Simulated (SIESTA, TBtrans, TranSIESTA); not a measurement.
**2 layers of Pd in Cu(100), on the host's in-plane sites (relaxed at zero bias, lead layers held): electron transport**

Aim: how much does the transmission of 2 layers of Pd in Cu(100), on the host's in-plane sites (relaxed at zero bias, lead layers held) hang on the level of theory, and what does each level cost? The current runs along the third cell vector; the first and last atoms are layers of the leads.

Method: PBE, numerical atomic orbitals (DZP), PseudoDojo norm-conserving files converted to PSML; other levels are named step by step, in the first sound run; inputs show where later runs differ, in SIESTA 5.4.2, TranSIESTA 5.4.2 and TBtrans 5.4.2.

In doubt: a PseudoDojo file used here is known to give poor structures and forces, which bears on pressures, cells, forces and phonons.

**1. Starting point**

The cell holds 14 atoms: 12 Cu and 2 Pd. Its edges and angles: a = 2.574 Å, b = 2.574 Å, c = 26.456 Å, α = 90.0°, β = 90.0°, γ = 90.0°. Regions: left electrode layer, 4 atoms (4 Cu); scattering region, 6 atoms (4 Cu and 2 Pd); right electrode layer, 4 atoms (4 Cu). The structure's axis is c.

**2. Relaxing the channel**

The cell was put together by a script, and a conductance hangs on how the channel binds, so the channel relaxes first, in a cell of fixed length. The input lists the atoms that are held; the electrode layers are among them, since they must match the electrode run.

RELAX.fdf reads:

```
SystemLabel RELAX
NumberOfAtoms 14
NumberOfSpecies 2
%block ChemicalSpeciesLabel
  1 29 Cu
  2 46 Pd
%endblock ChemicalSpeciesLabel
LatticeConstant 1.0 Ang
%block LatticeVectors
  2.573869 0.000000 0.000000
  0.000000 2.573869 0.000000
  0.000000 0.000000 26.456214
%endblock LatticeVectors
AtomicCoordinatesFormat Ang
%block AtomicCoordinatesAndAtomicSpecies
  0.000000 0.000000 0.910000 1
  1.286934 1.286934 2.730000 1
  0.000000 0.000000 4.550000 1
  1.286934 1.286934 6.370000 1
  0.000000 0.000000 8.190000 1
  1.286934 1.286934 10.010000 1
  0.000000 0.000000 12.074053 2
  1.286934 1.286934 14.382160 2
  0.000000 0.000000 16.446214 1
  1.286934 1.286934 18.266214 1
  0.000000 0.000000 20.086214 1
  1.286934 1.286934 21.906214 1
  0.000000 0.000000 23.726214 1
  1.286934 1.286934 25.546214 1
%endblock AtomicCoordinatesAndAtomicSpecies
XC.Functional GGA
XC.Authors PBE
PAO.BasisSize DZP
PAO.EnergyShift 0.01 Ry
PAO.SplitNorm 0.15
Mesh.Cutoff 250 Ry
ElectronicTemperature 800 K
Spin non-polarized
MaxSCFIterations 70
SCF.MustConverge true
SCF.DM.Tolerance 0.001
SCF.H.Tolerance 0.01 eV
SCF.Mixer.Method Pulay
SCF.Mixer.Weight 0.05
SCF.Mixer.History 10
WriteMullikenPop 1
%block kgrid.MonkhorstPack
  6 0 0 0.0
  0 6 0 0.0
  0 0 2 0.0
%endblock kgrid.MonkhorstPack
Diag.ParallelOverK true
MD.TypeOfRun Broyden
MD.Steps 16
MD.MaxForceTol 0.08 eV/Ang
MD.MaxDispl 0.15 Ang
Geometry.Must.Converge false
WriteForces true
WriteMDXmol true
%block Geometry.Constraints
  atom [1 -- 4]
  atom [11 -- 14]
%endblock Geometry.Constraints
```

On the command line:

```console
$ OMP_NUM_THREADS=1 mpirun -n 4 siesta RELAX.fdf > relax.out
```

The program printed:

```text
[set-up: chosen lines alone; mixer, timer, moment and ruler lines and repeats of a warning are left out throughout]
                           *  WELCOME TO SIESTA  *
reinit: Reading from file RELAX.fdf
reinit: System Label: RELAX
Semicore shell(s) with  8 electrons included in the valence for Cu
Semicore shell(s) with  8 electrons included in the valence for Pd
%block PAO.Basis                 # Define Basis set
# WARNING: This information might be incomplete!
Cu                    5                    # Species label, number of l-shells
 n=3   0   1                         # n, l, Nzeta
   2.152
   1.000
 n=4   0   2                         # n, l, Nzeta
   6.292      4.520
   1.000      1.000
 n=3   1   1                         # n, l, Nzeta
   2.384
   1.000
 n=4   1   1                         # n, l, Nzeta
   6.292
   1.000
 n=3   2   2                         # n, l, Nzeta
   4.057      2.474
   1.000      1.000
Pd                    5                    # Species label, number of l-shells
 n=4   0   1                         # n, l, Nzeta
   2.568
   1.000
 n=5   0   2                         # n, l, Nzeta
   7.504      5.540
   1.000      1.000
 n=4   1   1                         # n, l, Nzeta
   2.914
   1.000
 n=5   1   1                         # n, l, Nzeta
   7.504
   1.000
 n=4   2   2                         # n, l, Nzeta
   4.908      3.224
   1.000      1.000
%endblock PAO.Basis
siesta: System type = bulk
initatomlists: Number of atoms, orbitals, and projectors:     14   266   252
redata: Spin configuration                          = none
redata: Mesh Cutoff                                 =   250.0000 Ry
redata: Max. number of SCF Iter                     =       70
Total number of electrons:   264.000000
siesta: k-grid: Number of k-points = 46
  [ 1 -- 4 ]
  [ 11 -- 14 ]
                        Begin Broyden opt. move =      0
Attempting to read DM from file... Failed...
InitMesh: MESH = 30 x 30 x 256 = 230400
InitMesh: Mesh cutoff (required, used) =   250.000   258.778 Ry
[...]
iscf     Eharris(eV)        E_KS(eV)     FreeEng(eV)     dDmax    Ef(eV) dHmax(eV)
   scf:    1   -66261.116781   -68286.648468   -68286.955791  2.239710  3.397356258.837434
   scf:    2      613.164700   -48153.874484   -48153.981685  8.527509  6.087801**********
   scf:    3   -62451.864104   -68695.224599   -68695.495453  8.958390  1.776929218.384596
   scf:    4   -68962.248826   -69081.463667   -69081.611432  0.358998  1.184384 65.528233
   scf:    5   -66364.644769   -68376.598156   -68376.778635  0.717961  0.618912287.587385
   scf:    6   -55211.059252   -63012.205583   -63012.312939  0.857023  2.644135763.594692
   scf:    7   -71375.328085   -68550.285485   -68550.451026  1.241944 -0.303265259.998443
   scf:    8   -68719.506553   -69209.295034   -69209.388236  0.474928 -1.623846 67.754561
   scf:    9   -69270.417344   -69243.456111   -69243.557076  0.035364 -1.616323 47.457974
   scf:   10   -69265.269383   -69255.175678   -69255.278830  0.013142 -1.604530 35.367603
   scf:   11   -69274.275311   -69267.765129   -69267.891582  0.063510 -1.573346 16.857283
   scf:   12   -69270.899141   -69269.803815   -69269.932781  0.029760 -1.640090  9.305430
[... 69 or more further cycles, with the geometry moves between them ...]
   scf:    3   -69856.498415   -69271.271753   -69271.395403 20.961317 -1.733758  2.948276
   scf:    4   -69271.417571   -69271.367951   -69271.490768  0.006250 -1.736769  1.031709
   scf:    5   -69271.376119   -69271.373271   -69271.495885  0.001155 -1.737419  0.888560
   scf:    6   -69271.394490   -69271.386615   -69271.508534  0.002350 -1.739694  0.320003
   scf:    7   -69271.388719   -69271.387837   -69271.509705  0.000636 -1.740078  0.337675
   scf:    8   -69271.390755   -69271.389915   -69271.511463  0.001190 -1.740883  0.042060
   scf:    9   -69271.387900   -69271.389196   -69271.510929  0.000780 -1.740600  0.242998
   scf:   10   -69271.388307   -69271.388772   -69271.510564  0.000233 -1.740489  0.305808
mix: Pulay -- inversion failed, > SVD [rank/size] 3 / 9
   scf:   11   -69271.387516   -69271.389673   -69271.510985  0.001913 -1.741262  0.230940
   scf:   12   -69271.387998   -69271.389645   -69271.511295  0.001371 -1.740765  0.157773
   scf:   13   -69271.390171   -69271.390064   -69271.511566  0.000614 -1.740977  0.013178
   scf:   14   -69271.390031   -69271.390049   -69271.511567  0.000047 -1.740974  0.002873
SCF Convergence by DM+H criterion
max |DM_out - DM_in|         :     0.0000467067
max |H_out - H_in|      (eV) :     0.0028725669
SCF cycle converged after 14 iterations
[...]
siesta: E_KS(eV) =           -69271.3900
[...]
Max    0.066887    constrained
[...]
outcoor: Relaxed atomic coordinates (Ang):
[...]
siesta: Final energy (eV):
siesta:  Band Struct. =   -9595.966269
siesta:       Kinetic =   30857.422559
siesta:       Hartree =   22195.280013
siesta:         Edftu =       0.000000
siesta:       Eso     =       0.000000
siesta:    Ext. field =       0.000000
siesta:         Exch. =   -8314.184162
siesta:         Corr. =    -448.582540
siesta:     Bulk bias =       0.000000
siesta:   Exch.-corr. =   -8762.766703
siesta:  Ion-electron =  -76020.804326
siesta:       Ion-ion =  -37540.521592
siesta:       Ekinion =       0.000000
siesta: D3 dispersion =       0.000000
siesta:         Total =  -69271.390049
siesta:         Fermi =      -1.740974
siesta: Atomic forces (eV/Ang):
siesta:      1   -0.000001   -0.000001    0.017027
siesta:      2    0.000001    0.000001   -0.004166
siesta:      3   -0.000001   -0.000001   -0.045443
siesta:      4    0.000000    0.000000    0.146978
siesta:      5    0.000001   -0.000000    0.066887
siesta:      6   -0.000000   -0.000000    0.012847
siesta:      7   -0.000000   -0.000000   -0.035088
siesta:      8   -0.000000   -0.000001    0.035894
siesta:      9    0.000001    0.000001   -0.014111
siesta:     10   -0.000001   -0.000001   -0.066806
siesta:     11   -0.000000   -0.000000   -0.146838
siesta:     12    0.000001    0.000001    0.045452
siesta:     13   -0.000001   -0.000001    0.004189
siesta:     14    0.000001    0.000001   -0.017021
siesta: ----------------------------------------
siesta:    Tot    0.000002    0.000001   -0.000199
[...]
WARNING: BASIS_ENTHALPY and BASIS_HARRIS_ENTHALPY files are deprecated. They will be removed in future releases.
[...]
Mulliken Atomic Populations:
Atom #   charge [q] valence [e]  Species
     1     0.000316   18.999684  Cu
     2    -0.001104   19.001104  Cu
     3    -0.008513   19.008513  Cu
     4    -0.000479   19.000479  Cu
     5    -0.034393   19.034393  Cu
     6     0.158193   18.841807  Cu
     7    -0.114028   18.114028  Pd
     8    -0.113952   18.113952  Pd
     9     0.158150   18.841850  Cu
    10    -0.034421   19.034421  Cu
    11    -0.000472   19.000472  Cu
    12    -0.008505   19.008505  Cu
    13    -0.001107   19.001107  Cu
    14     0.000314   18.999686  Cu
--------------------
 Total    -0.000000
[...]
Job completed
Job completed
```

It took 2.1 min on 4 MPI ranks of Arm Neoverse V2, shared host; peak memory 0.91 GiB.

Relaxation path:

```csv
step,energy less that of the first step (eV)
1,0.0000
2,-0.0110
3,-0.0437
4,-0.0512
5,-0.0786
```

The atoms that moved most (Å):

```
atom     dx     dy      dz  length
 Cu6  0.000  0.000   0.136   0.136
 Cu9  0.000  0.000  -0.136   0.136
 Cu5  0.000  0.000   0.070   0.070
Cu10  0.000  0.000  -0.070   0.070
 Pd8  0.000  0.000  -0.040   0.040
 Pd7  0.000  0.000   0.040   0.040
```

Final coordinates:

```cif
data_structure
_symmetry_space_group_name_H-M 'P 1'
_symmetry_Int_Tables_number 1
_cell_length_a 2.5739
_cell_length_b 2.5739
_cell_length_c 26.4562
_cell_angle_alpha 90.000
_cell_angle_beta 90.000
_cell_angle_gamma 90.000
_cell_volume 175.27
loop_
_atom_site_label
_atom_site_type_symbol
_atom_site_fract_x
_atom_site_fract_y
_atom_site_fract_z
_atom_site_occupancy
Cu1 Cu 0.00000 0.00000 0.03440 1
Cu2 Cu 0.50000 0.50000 0.10319 1
Cu3 Cu 0.00000 0.00000 0.17198 1
Cu4 Cu 0.50000 0.50000 0.24078 1
Cu5 Cu 0.00000 0.00000 0.31221 1
Cu6 Cu 0.50000 0.50000 0.38352 1
Pd7 Pd 0.00000 0.00000 0.45788 1
Pd8 Pd 0.50000 0.50000 0.54212 1
Cu9 Cu 0.00000 0.00000 0.61649 1
Cu10 Cu 0.50000 0.50000 0.68779 1
Cu11 Cu 0.00000 0.00000 0.75922 1
Cu12 Cu 0.50000 0.50000 0.82802 1
Cu13 Cu 0.00000 0.00000 0.89681 1
Cu14 Cu 0.50000 0.50000 0.96560 1
```

Numbers from this step:

* free energy: -69271.5116 eV
* Fermi energy: -1.741 eV
* orbitals: 266
* largest force component on a free atom: 0.06689 eV/Å
* geometry steps: 6

The path lists 5 of the run's 6 geometries; the energy of the last one is missing from the table. From the first geometry to the last the energy changes by -0.0804 eV.

**3. The electrode**

This step: PBE, numerical atomic orbitals (DZP), PseudoDojo norm-conserving files converted to PSML; periodic bulk run (SIESTA 5.4.2).

System of this step: principal layer of the lead. Symmetry: Fm-3m, No. 225, cubic system. The conventional cell has a = 3.640 Å, b = 3.640 Å, c = 3.640 Å, α = 90.00°, β = 90.00°, γ = 90.00°. Cu has 12 Cu at 2.57 Å nearest.

The half-infinite leads enter through self-energies, which come from the Hamiltonian of one bulk principal layer. This run also gives the lead's Fermi level, to which the junction is matched.

ELEC.fdf reads:

```
SystemLabel ELEC
NumberOfAtoms 4
NumberOfSpecies 2
%block ChemicalSpeciesLabel
  1 29 Cu
  2 46 Pd
%endblock ChemicalSpeciesLabel
LatticeConstant 1.0 Ang
%block LatticeVectors
  2.573869 0.000000 0.000000
  0.000000 2.573869 0.000000
  0.000000 0.000000 7.280000
%endblock LatticeVectors
AtomicCoordinatesFormat Ang
%block AtomicCoordinatesAndAtomicSpecies
  0.000000 0.000000 0.910000 1
  1.286934 1.286934 2.730000 1
  0.000000 0.000000 4.550000 1
  1.286934 1.286934 6.370000 1
%endblock AtomicCoordinatesAndAtomicSpecies
XC.Functional GGA
XC.Authors PBE
PAO.BasisSize DZP
PAO.EnergyShift 0.01 Ry
PAO.SplitNorm 0.15
Mesh.Cutoff 300 Ry
ElectronicTemperature 300 K
Spin non-polarized
MaxSCFIterations 200
SCF.MustConverge true
SCF.DM.Tolerance 0.0001
SCF.H.Tolerance 0.001 eV
SCF.Mixer.Method Pulay
SCF.Mixer.Weight 0.05
SCF.Mixer.History 10
WriteMullikenPop 1
%block kgrid.MonkhorstPack
  10 0 0 0.0
  0 10 0 0.0
  0 0 14 0.0
%endblock kgrid.MonkhorstPack
Diag.ParallelOverK true
TS.HS.Save true
TS.DE.Save true
```

On the command line:

```console
$ OMP_NUM_THREADS=1 mpirun -n 4 siesta ELEC.fdf > dzp.lead.out
```

The program printed:

```text
[set-up: chosen lines alone; mixer, timer, moment and ruler lines and repeats of a warning are left out throughout]
                           *  WELCOME TO SIESTA  *
reinit: Reading from file ELEC.fdf
reinit: System Label: ELEC
Semicore shell(s) with  8 electrons included in the valence for Cu
Semicore shell(s) with  8 electrons included in the valence for Pd
%block PAO.Basis                 # Define Basis set
# WARNING: This information might be incomplete!
Cu                    5                    # Species label, number of l-shells
 n=3   0   1                         # n, l, Nzeta
   2.152
   1.000
 n=4   0   2                         # n, l, Nzeta
   6.292      4.520
   1.000      1.000
 n=3   1   1                         # n, l, Nzeta
   2.384
   1.000
 n=4   1   1                         # n, l, Nzeta
   6.292
   1.000
 n=3   2   2                         # n, l, Nzeta
   4.057      2.474
   1.000      1.000
Pd                    5                    # Species label, number of l-shells
 n=4   0   1                         # n, l, Nzeta
   2.568
   1.000
 n=5   0   2                         # n, l, Nzeta
   7.504      5.540
   1.000      1.000
 n=4   1   1                         # n, l, Nzeta
   2.914
   1.000
 n=5   1   1                         # n, l, Nzeta
   7.504
   1.000
 n=4   2   2                         # n, l, Nzeta
   4.908      3.224
   1.000      1.000
%endblock PAO.Basis
siesta: System type = bulk
initatomlists: Number of atoms, orbitals, and projectors:      4    76    72
redata: Spin configuration                          = none
redata: Mesh Cutoff                                 =   300.0000 Ry
redata: Max. number of SCF Iter                     =      200
Total number of electrons:    76.000000
siesta: k-grid: Number of k-points = 760
Attempting to read DM from file... Failed...
InitMesh: MESH = 30 x 30 x 80 = 72000
InitMesh: Mesh cutoff (required, used) =   300.000   333.748 Ry
[...]
iscf     Eharris(eV)        E_KS(eV)     FreeEng(eV)     dDmax    Ef(eV) dHmax(eV)
   scf:    1   -20458.985975   -20577.881684   -20577.889031  1.854233  3.746215 26.729476
   scf:    2   -20609.999254   -20594.457319   -20594.463731  0.359554  2.907721 22.420619
   scf:    3   -20644.184791   -20633.299508   -20633.303288  1.246289 -0.864593  0.222899
   scf:    4   -20633.321980   -20633.315168   -20633.318667  0.021478 -0.843654  0.258541
   scf:    5   -20633.312623   -20633.315397   -20633.318453  0.063152 -1.021908  0.202466
   scf:    6   -20633.315835   -20633.317989   -20633.321315  0.023539 -1.014779  0.039898
   scf:    7   -20633.319214   -20633.318678   -20633.321918  0.012636 -1.051118  0.033907
   scf:    8   -20633.318837   -20633.318789   -20633.322004  0.001170 -1.045902  0.001634
   scf:    9   -20633.318788   -20633.318789   -20633.322004  0.000019 -1.045989  0.001106
mix: Pulay -- inversion failed, > SVD [rank/size] 4 / 8
   scf:   10   -20633.318788   -20633.318788   -20633.322004  0.000032 -1.046136  0.000152
SCF Convergence by DM+H criterion
max |DM_out - DM_in|         :     0.0000319423
max |H_out - H_in|      (eV) :     0.0001515341
SCF cycle converged after 10 iterations
[...]
siesta: E_KS(eV) =           -20633.3188
[...]
Max    0.000013    constrained
[...]
siesta: Final energy (eV):
siesta:  Band Struct. =   -2792.908586
siesta:       Kinetic =    9460.149009
siesta:       Hartree =    6201.589423
siesta:         Edftu =       0.000000
siesta:       Eso     =       0.000000
siesta:    Ext. field =       0.000000
siesta:         Exch. =   -2409.181422
siesta:         Corr. =    -127.742720
siesta:     Bulk bias =       0.000000
siesta:   Exch.-corr. =   -2536.924142
siesta:  Ion-electron =  -22032.932406
siesta:       Ion-ion =  -11725.200672
siesta:       Ekinion =       0.000000
siesta: D3 dispersion =       0.000000
siesta:         Total =  -20633.318788
siesta:         Fermi =      -1.046136
[...]
WARNING: BASIS_ENTHALPY and BASIS_HARRIS_ENTHALPY files are deprecated. They will be removed in future releases.
[...]
Mulliken Atomic Populations:
Atom #   charge [q] valence [e]  Species
     1    -0.000001   19.000001  Cu
     2     0.000001   18.999999  Cu
     3    -0.000001   19.000001  Cu
     4     0.000001   18.999999  Cu
--------------------
 Total    -0.000000
[...]
Job completed
Job completed
```

Wall time 11 s (4 MPI ranks); peak memory 0.69 GiB.

This step gave:

```
free energy                                    : -20633.3220 eV
Fermi energy                                   : -1.046 eV
orbitals                                       : 76
largest coupling past the next principal layer : 0 eV
```

SIESTA lists orbital radii in bohr. The longest on the lead's atoms, 6.29 bohr, is 3.33 Å, so two such orbitals overlap up to 6.66 Å; the nearest atoms of layers two apart are 9.28 Å apart. The projectors of the pseudopotentials let the Hamiltonian reach a little farther than the overlap.

A principal layer may touch only the next one. The stored Hamiltonian has no element past the next layer.

[end of part 1 of 4]

[Logs are printed without paths, hosts, clocks, repeated set-up lines and the standing remarks that a program may print on its own settings, such as how far it seeks lower states.]

[Hosts, paths, dates, database ids (printed as entryN), source tags and the programs' standing remarks are cut or masked in the printed files.]

[The hand estimate by Mott's formula is printed only where it lies within 25 % of the full integral.]
